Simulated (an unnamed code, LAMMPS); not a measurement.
# Squeezing and shearing glassy ZnIn2Ga2O7 (180 atoms), part 2 of 4

Aim: relax glassy ZnIn2Ga2O7 (180 atoms), then change its volume and shape to read moduli from the stress.

unnamed code; Kohn-Sham DFT, LDA, PAW (set soft_2), plane waves.

The cell: 30 Ga, 30 In, 105 O and 15 Zn. The quench rate of 20 K/ps is orders of magnitude faster than experiment. The network of bonds at the start is that of the classical potential that made the cell. Only the Γ point is sampled.

So far. Step 2 (Single point at the start): The r.m.s. force at the start is 0.70 eV/Å.

### 3. Cell and atoms relaxed

The cell is relaxed with the atoms, since the starting lattice needn't suit this functional.

Input file input.yaml:

```yaml
crystal:
  lattice:
    - [13.2759, 0.0, 0.0]
    - [0.0, 13.2759, 0.0]
    - [0.0, 0.0, 13.2759]
  atoms:
    [... the 180 atom lines of step 2 ...]
kpoints:
  mp_grid: { grid: [1, 1, 1] }
hamiltonian:
  xc: lda
scf:
  occupations: { method: fermi_dirac, width: 0.05 }
output:
  forces: true
relax:
  f_tol: 0.05
  max_steps: 150
  cell: {}
```

Command:

```bash
$ dft run input.yaml --threads 16 --pin off --max-ram 31232MiB --backend cpu --events-out ev --progress --plain --runs-dir out
```

Numbers of over 12 decimals in the logs are rounded to 6 here.

What it wrote:

```text
[...]
Crystal: 180 atoms, lattice volume = 2339.871 Å³
Basis set: ecut = 420 eV, 45817 PW (Γ)
Bands: 975, of which v1, the nominal top of the filled ones, is band 795 counted from 1 (794 counted from 0)
Symmetry: 1 space group operations
[...]
k-points: 1
[...]
SCF iter   1: F=—  HF=-381925.152999 eV  |F-HF|=—  |Δ(HF+E_count)|=         —  Δρ=1.91e-2  dr2=7.51e0  ethr=1.77e-3  ⟨swp⟩=5.0  Hψ=3258  notcnv=0  defer=167
[...]
SCF iter  13: F=-381923.086089 eV  HF=-381923.086089 eV  |F-HF|=1.02e-8  |Δ(HF+E_count)|=   9.26e-9  Δρ=1.02e-6  dr2=3.16e-8  ethr=6.29e-12  ⟨swp⟩=4.0  Hψ=2476  notcnv=0
SCF 1 converged in 13 iterations: F = -381923.086089 eV  dr2 = 3.16e-8
[...]
relax step   1: F+E_penalty+E_count = -381923.08608935 eV  Δ(F+E_penalty+E_count) = +0.000e0 eV  max|allowed force component| = 2.627e0 eV/Å  Δτ_max = 0.0000 Å  P = -10.752 GPa  Ω = 2339.871 Å³  (13 SCF iters, dr2 threshold 1.00e-7 eV, accepted)
[... from here on, the SCF cycles and remarks between the steps are left out ...]
relax step   2: F+E_penalty+E_count = -381938.66262383 eV  Δ(F+E_penalty+E_count) = -1.558e1 eV  max|allowed force component| = 1.408e0 eV/Å  Δτ_max = 0.1986 Å  P = -3.099 GPa  Ω = 2186.144 Å³  energy of the carried Pulay correction = +8.117e-1 eV  (9 SCF iters, dr2 threshold 1.80e-5 eV, accepted)
relax step   3: F+E_penalty+E_count = -381942.23087368 eV  Δ(F+E_penalty+E_count) = -3.568e0 eV  max|allowed force component| = 6.694e-1 eV/Å  Δτ_max = 0.2000 Å  P = -1.411 GPa  Ω = 2155.633 Å³  energy of the carried Pulay correction = +9.794e-1 eV  (8 SCF iters, dr2 threshold 1.80e-5 eV, accepted)
relax step   4: F+E_penalty+E_count = -381943.60286591 eV  Δ(F+E_penalty+E_count) = -1.372e0 eV  max|allowed force component| = 3.546e-1 eV/Å  Δτ_max = 0.1947 Å  P = +0.551 GPa  Ω = 2126.929 Å³  energy of the carried Pulay correction = +1.139e0 eV  (8 SCF iters, dr2 threshold 1.80e-5 eV, accepted)
relax step   5: F+E_penalty+E_count = -381944.12886905 eV  Δ(F+E_penalty+E_count) = -5.260e-1 eV  max|allowed force component| = 1.922e-1 eV/Å  Δτ_max = 0.2000 Å  P = +0.129 GPa  Ω = 2125.539 Å³  energy of the carried Pulay correction = +1.147e0 eV  (9 SCF iters, dr2 threshold 7.86e-6 eV, accepted)
relax step   6: F+E_penalty+E_count = -381944.28182910 eV  Δ(F+E_penalty+E_count) = -1.530e-1 eV  max|allowed force component| = 1.261e-1 eV/Å  Δτ_max = 0.2000 Å  P = +0.032 GPa  Ω = 2126.134 Å³  energy of the carried Pulay correction = +1.144e0 eV  (9 SCF iters, dr2 threshold 2.31e-6 eV, accepted)
relax step   7: F+E_penalty+E_count = -381944.36793248 eV  Δ(F+E_penalty+E_count) = -8.610e-2 eV  max|allowed force component| = 1.624e-1 eV/Å  Δτ_max = 0.2000 Å  P = +0.026 GPa  Ω = 2125.703 Å³  energy of the carried Pulay correction = +1.146e0 eV  (9 SCF iters, dr2 threshold 9.94e-7 eV, accepted)
relax step   8: F+E_penalty+E_count = -381944.38784796 eV  Δ(F+E_penalty+E_count) = -1.992e-2 eV  max|allowed force component| = 1.238e-1 eV/Å  Δτ_max = 0.0443 Å  P = -0.023 GPa  Ω = 2126.173 Å³  energy of the carried Pulay correction = +1.144e0 eV  (7 SCF iters, dr2 threshold 1.65e-6 eV, accepted)
relax step   9: F+E_penalty+E_count = -381944.43145316 eV  Δ(F+E_penalty+E_count) = -4.361e-2 eV  max|allowed force component| = 1.010e-1 eV/Å  Δτ_max = 0.2000 Å  P = -0.011 GPa  Ω = 2127.029 Å³  energy of the carried Pulay correction = +1.139e0 eV  (9 SCF iters, dr2 threshold 9.58e-7 eV, accepted)
relax step  10: F+E_penalty+E_count = -381944.43438909 eV  Δ(F+E_penalty+E_count) = -2.936e-3 eV  max|allowed force component| = 1.673e-1 eV/Å  Δτ_max = 0.0437 Å  P = -0.001 GPa  Ω = 2127.550 Å³  energy of the carried Pulay correction = +1.136e0 eV  (8 SCF iters, dr2 threshold 6.37e-7 eV, accepted)
relax step  11: F+E_penalty+E_count = -381944.48760763 eV  Δ(F+E_penalty+E_count) = -5.322e-2 eV  max|allowed force component| = 2.356e-1 eV/Å  Δτ_max = 0.2000 Å  P = -0.019 GPa  Ω = 2128.033 Å³  energy of the carried Pulay correction = +1.133e0 eV  (9 SCF iters, dr2 threshold 1.75e-6 eV, accepted)
relax step  12: F+E_penalty+E_count = -381944.53193011 eV  Δ(F+E_penalty+E_count) = -4.432e-2 eV  max|allowed force component| = 2.090e-1 eV/Å  Δτ_max = 0.1911 Å  P = +0.015 GPa  Ω = 2128.192 Å³  energy of the carried Pulay correction = +1.132e0 eV  (8 SCF iters, dr2 threshold 3.47e-6 eV, accepted)
relax step  13: F+E_penalty+E_count = -381944.63541218 eV  Δ(F+E_penalty+E_count) = -1.035e-1 eV  max|allowed force component| = 1.823e-1 eV/Å  Δτ_max = 0.2000 Å  P = -0.002 GPa  Ω = 2128.481 Å³  energy of the carried Pulay correction = +1.131e0 eV  (9 SCF iters, dr2 threshold 2.73e-6 eV, accepted)
relax step  14: F+E_penalty+E_count = -381944.68392296 eV  Δ(F+E_penalty+E_count) = -4.851e-2 eV  max|allowed force component| = 2.315e-1 eV/Å  Δτ_max = 0.1950 Å  P = -0.006 GPa  Ω = 2128.927 Å³  energy of the carried Pulay correction = +1.128e0 eV  (9 SCF iters, dr2 threshold 2.08e-6 eV, accepted)
[...]
relax step  42: F+E_penalty+E_count = -381944.33597470 eV  Δ(F+E_penalty+E_count) = -6.278e-2 eV  max|allowed force component| = 3.395e-2 eV/Å  Δτ_max = 0.0355 Å  P = -0.112 GPa  Ω = 2124.244 Å³  energy of the carried Pulay correction = +4.039e-2 eV  (13 SCF iters, accepted)
relax step  43: F+E_penalty+E_count = -381944.35521917 eV  Δ(F+E_penalty+E_count) = -1.924e-2 eV  max|allowed force component| = 5.469e-2 eV/Å  Δτ_max = 0.0563 Å  P = -0.030 GPa  Ω = 2122.394 Å³  energy of the carried Pulay correction = +5.086e-2 eV  (9 SCF iters, dr2 threshold 3.68e-8 eV, accepted)
relax step  44: F+E_penalty+E_count = -381944.38450934 eV  Δ(F+E_penalty+E_count) = -2.929e-2 eV  max|allowed force component| = 1.166e-1 eV/Å  Δτ_max = 0.0820 Å  P = +0.094 GPa  Ω = 2119.423 Å³  energy of the carried Pulay correction = +6.767e-2 eV  (9 SCF iters, dr2 threshold 1.87e-7 eV, accepted)
relax step  45: F+E_penalty+E_count = -381944.42607438 eV  Δ(F+E_penalty+E_count) = -4.157e-2 eV  max|allowed force component| = 1.198e-1 eV/Å  Δτ_max = 0.1202 Å  P = +0.233 GPa  Ω = 2116.060 Å³  energy of the carried Pulay correction = +8.654e-2 eV  (8 SCF iters, dr2 threshold 8.49e-7 eV, accepted)
relax step  46: F+E_penalty+E_count = -381944.47216239 eV  Δ(F+E_penalty+E_count) = -4.609e-2 eV  max|allowed force component| = 1.684e-1 eV/Å  Δτ_max = 0.1868 Å  P = +0.252 GPa  Ω = 2113.449 Å³  energy of the carried Pulay correction = +1.010e-1 eV  (9 SCF iters, dr2 threshold 8.97e-7 eV, accepted)
relax step  47: F+E_penalty+E_count = -381944.44224190 eV  Δ(F+E_penalty+E_count) = +2.992e-2 eV  max|allowed force component| = 2.046e-1 eV/Å  Δτ_max = 0.2000 Å  P = +0.016 GPa  Ω = 2115.983 Å³  energy of the carried Pulay correction = +8.598e-2 eV  (9 SCF iters, dr2 threshold 1.77e-6 eV, rejected (line search))
relax step  48: F+E_penalty+E_count = -381944.49395414 eV  Δ(F+E_penalty+E_count) = -2.179e-2 eV  max|allowed force component| = 2.092e-1 eV/Å  Δτ_max = 0.0874 Å  P = -0.094 GPa  Ω = 2117.329 Å³  energy of the carried Pulay correction = +7.864e-2 eV  (13 SCF iters, accepted)
relax step  49: F+E_penalty+E_count = -381944.51634011 eV  Δ(F+E_penalty+E_count) = -2.239e-2 eV  max|allowed force component| = 6.213e-2 eV/Å  Δτ_max = 0.0725 Å  P = +0.014 GPa  Ω = 2115.507 Å³  energy of the carried Pulay correction = +8.871e-2 eV  (8 SCF iters, dr2 threshold 2.74e-6 eV, accepted)
relax step  50: F+E_penalty+E_count = -381944.51743187 eV  Δ(F+E_penalty+E_count) = -1.092e-3 eV  max|allowed force component| = 5.893e-2 eV/Å  Δτ_max = 0.0521 Å  P = -0.017 GPa  Ω = 2115.944 Å³  energy of the carried Pulay correction = +8.621e-2 eV  (9 SCF iters, dr2 threshold 2.41e-7 eV, accepted)
relax step  51: F+E_penalty+E_count = -381944.52735007 eV  Δ(F+E_penalty+E_count) = -9.918e-3 eV  max|allowed force component| = 2.530e-2 eV/Å  Δτ_max = 0.0509 Å  P = +0.005 GPa  Ω = 2115.147 Å³  energy of the carried Pulay correction = +9.073e-2 eV  (9 SCF iters, dr2 threshold 2.17e-7 eV, accepted)
relax step  52: F+E_penalty+E_count = -381944.42630594 eV  Δ(F+E_penalty+E_count) = +1.010e-1 eV  max|allowed force component| = 2.520e-2 eV/Å  Δτ_max = 0.0000 Å  P = -0.032 GPa  Ω = 2115.147 Å³  stress off target by 7.82e-2 GPa  SCF on the basis re-selected at this cell (its energy is not comparable with the rows above)  (6 SCF iters)
relax step  53: F+E_penalty+E_count = -381944.42935080 eV  Δ(F+E_penalty+E_count) = -3.045e-3 eV  max|allowed force component| = 9.368e-3 eV/Å  Δτ_max = 0.0310 Å  P = -0.004 GPa  Ω = 2114.861 Å³  energy of the carried Pulay correction = +1.569e-3 eV  (9 SCF iters, dr2 threshold 1.53e-8 eV, accepted)
relax step  54: F+E_penalty+E_count = -381944.42647350 eV  Δ(F+E_penalty+E_count) = +2.877e-3 eV  max|allowed force component| = 9.336e-3 eV/Å  Δτ_max = 0.0000 Å  P = -0.005 GPa  Ω = 2114.861 Å³  stress off target by 8.34e-3 GPa  SCF on the basis re-selected at this cell (its energy is not comparable with the rows above)  (4 SCF iters)
[...]
SCF converged after 4 iterations
Free energy (F): -381944.426474 eV
[...]
Internal energy: -381944.426413 eV  (E = F + TS)
E sigma→0 (E₀):  -381944.426443 eV
Entropy (-TS):   -0.000060 eV (-0.000 meV/atom)
Fermi energy:    8.704022 eV
[...]
--- Forces (eV/Å), atoms counted from 1 ---
  atom   1  Ga    -0.00189646    -0.00682572     0.00473655
  atom   2  Ga     0.00553651     0.00270416     0.00211249
  atom   3  Ga    -0.00532270     0.00064893    -0.00448200
  atom   4  Ga    -0.00199193     0.00225177     0.00450443
  atom   5  Ga     0.00138499     0.00541011     0.00391503
  atom   6  Ga     0.00096096    -0.00670311     0.00268896
  atom   7  Ga     0.00346198     0.00334053     0.00608813
  atom   8  Ga     0.00041618    -0.00227275     0.00304519
  atom   9  Ga    -0.00233259     0.00700158    -0.00291314
  atom  10  Ga     0.00274966    -0.00826362    -0.00280366
  atom  11  Ga     0.00474593    -0.00560265    -0.00193321
  atom  12  Ga     0.00551808    -0.00234593    -0.00205561
  atom  13  Ga    -0.00238606     0.00077437    -0.00122714
  atom  14  Ga     0.00666726     0.00505618    -0.00271289
[...]
atom 179  Zn     0.00270439     0.00694514    -0.00076189
  atom 180  Zn    -0.00354285     0.00628288    -0.00227326
  max |Σ_I F_I| component: 1.22e-4 eV/Å
--- Stress (GPa, compression-positive) ---
       -0.007349      -0.000406       0.002485
       -0.000406      -0.005018      -0.001857
        0.002485      -0.001857      -0.001862
  P = ⅓ Tr σ = -0.0047 GPa (-0.047 kbar)
--- Relaxed structure (51 steps of the walk, 46 accepted, 3 SCFs on fresh bases) ---
  F+E_penalty+E_count = -381944.42647350 eV   max|allowed force component| = 9.336e-3 eV/Å   (the final SCF, on the basis selected at the relaxed cell)
  cell:  # Å, volume = 2114.8610 Å³
    - [12.633674, 0.055671, -0.078418]
    - [0.055671, 12.958344, -0.108581]
    - [-0.078418, -0.108581, 12.919856]
  atoms:
    - { symbol: Ga, position: [0.264911, 0.630984, 0.777524] }
    - { symbol: Ga, position: [0.472839, 0.077127, 0.885169] }
    - { symbol: Ga, position: [0.299427, 0.875335, 0.161172] }
    - { symbol: Ga, position: [0.045239, -0.00439357, 0.906106] }
[...]
- { symbol: Zn, position: [0.842174, 0.928651, 0.737122] }
```

It took 29 min on 16 threads of Arm Neoverse V1, shared host; peak memory 5.5 GiB.

The relaxation converged after 51 steps, with a largest force component of 0.0093 eV/Å.

### 4. Single point at the relaxed geometry

One more single point at the end of the walk gives the fuller output and checks the residual forces.

Input file input.yaml:

```yaml
crystal:
  lattice:
    - [12.63367, 0.05567, -0.07842]
    - [0.05567, 12.95834, -0.10858]
    - [-0.07842, -0.10858, 12.91986]
  atoms:
    - { symbol: Ga, position: [0.26491, 0.63098, 0.77752] }
    - { symbol: Ga, position: [0.47284, 0.07713, 0.88517] }
    - { symbol: Ga, position: [0.29943, 0.87533, 0.16117] }
    - { symbol: Ga, position: [0.04524, 0.99561, 0.90611] }
    - { symbol: Ga, position: [0.84932, 0.24696, 0.09039] }
    - { symbol: Ga, position: [0.35434, 0.67375, 0.00436] }
    [... 168 atom lines left out ...]
    - { symbol: Zn, position: [0.04523, 0.59916, 0.90866] }
    - { symbol: Zn, position: [0.18768, 0.63116, 0.1591] }
    - { symbol: Zn, position: [0.81761, 0.61596, 0.97394] }
    - { symbol: Zn, position: [0.58115, 0.57689, 0.87893] }
    - { symbol: Zn, position: [0.60847, 0.39416, 0.67793] }
    - { symbol: Zn, position: [0.84217, 0.92865, 0.73712] }
kpoints:
  mp_grid: { grid: [1, 1, 1] }
hamiltonian:
  xc: lda
scf:
  occupations: { method: fermi_dirac, width: 0.05 }
output:
  forces: true
  stress: true
  populations: true
  dos:
    method: { smearing: { sigma: 0.08 } }
    de: 0.1
    projected: { site_lists: { Ga: [Ga], In: [In], O: [O], Zn: [Zn] } }
  eigenvalues: true
  write_density: true
  write_potential: true
  volumetric_format: npy
  elf: true
```

What it wrote:

```text
[...]
Crystal: 180 atoms, lattice volume = 2114.861 Å³
Basis set: ecut = 420 eV, 41317 PW (Γ)
Bands: 975, of which v1, the nominal top of the filled ones, is band 795 counted from 1 (794 counted from 0)
Symmetry: 1 space group operations
[...]
k-points: 1
[...]
SCF iter   1: F=—  HF=-381946.357754 eV  |F-HF|=—  |Δ(HF+E_count)|=         —  Δρ=1.92e-2  dr2=6.58e0  ethr=1.77e-3  ⟨swp⟩=5.0  Hψ=3378  notcnv=0  defer=139
[...]
SCF iter  12: F=-381944.426467 eV  HF=-381944.426467 eV  |F-HF|=4.66e-9  |Δ(HF+E_count)|=   1.86e-9  Δρ=8.85e-7  dr2=2.35e-8  ethr=6.29e-12  ⟨swp⟩=17.0  Hψ=7645  notcnv=0
SCF 1 converged in 12 iterations: F = -381944.426467 eV  dr2 = 2.35e-8
[...]
SCF converged after 12 iterations
Free energy (F): -381944.426467 eV
[...]
Internal energy: -381944.426407 eV  (E = F + TS)
E sigma→0 (E₀):  -381944.426437 eV
Entropy (-TS):   -0.000060 eV (-0.000 meV/atom)
Fermi energy:    8.704056 eV
[...]
--- Forces (eV/Å), atoms counted from 1 ---
  atom   1  Ga    -0.00232863    -0.00571203     0.00568543
  atom   2  Ga     0.00500543     0.00148745     0.00230587
  atom   3  Ga    -0.00805860     0.00171913    -0.00289569
  atom   4  Ga    -0.00192883     0.00135225     0.00448484
  atom   5  Ga     0.00088381     0.00580210     0.00498122
  atom   6  Ga    -0.00008018    -0.00528883     0.00293085
  atom   7  Ga     0.00441453     0.00594824     0.00589912
  atom   8  Ga     0.00156808    -0.00092891     0.00286960
  atom   9  Ga    -0.00150618     0.00764272    -0.00295958
  atom  10  Ga     0.00293235    -0.00829298    -0.00300485
  atom  11  Ga     0.00425898    -0.00497701    -0.00223109
  atom  12  Ga     0.00695174    -0.00312562    -0.00190823
  atom  13  Ga    -0.00139522     0.00169671    -0.00287067
  atom  14  Ga     0.00598840     0.00643306    -0.00363569
[...]
atom 179  Zn     0.00314010     0.00634333    -0.00165181
  atom 180  Zn    -0.00247663     0.00662535    -0.00157260
  max |Σ_I F_I| component: 1.39e-4 eV/Å
--- Stress (GPa, compression-positive) ---
       -0.007473      -0.000491       0.002809
       -0.000491      -0.005358      -0.001337
        0.002809      -0.001337      -0.001989
  P = ⅓ Tr σ = -0.0049 GPa (-0.049 kbar)
--- Band table (eV) ---
[...]
--- Löwdin populations: 180 sites ---
  site symbol       q [e]
     0     Ga     12.0918
     1     Ga     12.0518
     2     Ga     12.0494
[...]
179     Zn     10.4970
  spilling = 0.004202 (of n_electrons = 1590.000000)
```

Wall time 53 s (16 threads); peak memory 4.8 GiB.

Read from the output:

- free energy: -381944.4265 eV
- free energy per atom: -2121.9135 eV/atom
- SCF cycles: 12
- pressure: -0.00494 GPa
- r.m.s. force component: 0.00336 eV/Å
- longest force: 0.01287 eV/Å
- Fermi energy: 8.704 eV
- gap (highest filled to lowest empty level): 1.1 eV
- spilling of the projection: 0.004202

[end of part 2 of 4]

[Logs are printed without paths, hosts, clocks, repeated set-up lines and the standing remarks that a program may print on its own settings, such as how far it seeks lower states.]

[Hosts, paths, dates, database ids (printed as entryN), source tags and the programs' standing remarks are cut or masked in the printed files.]
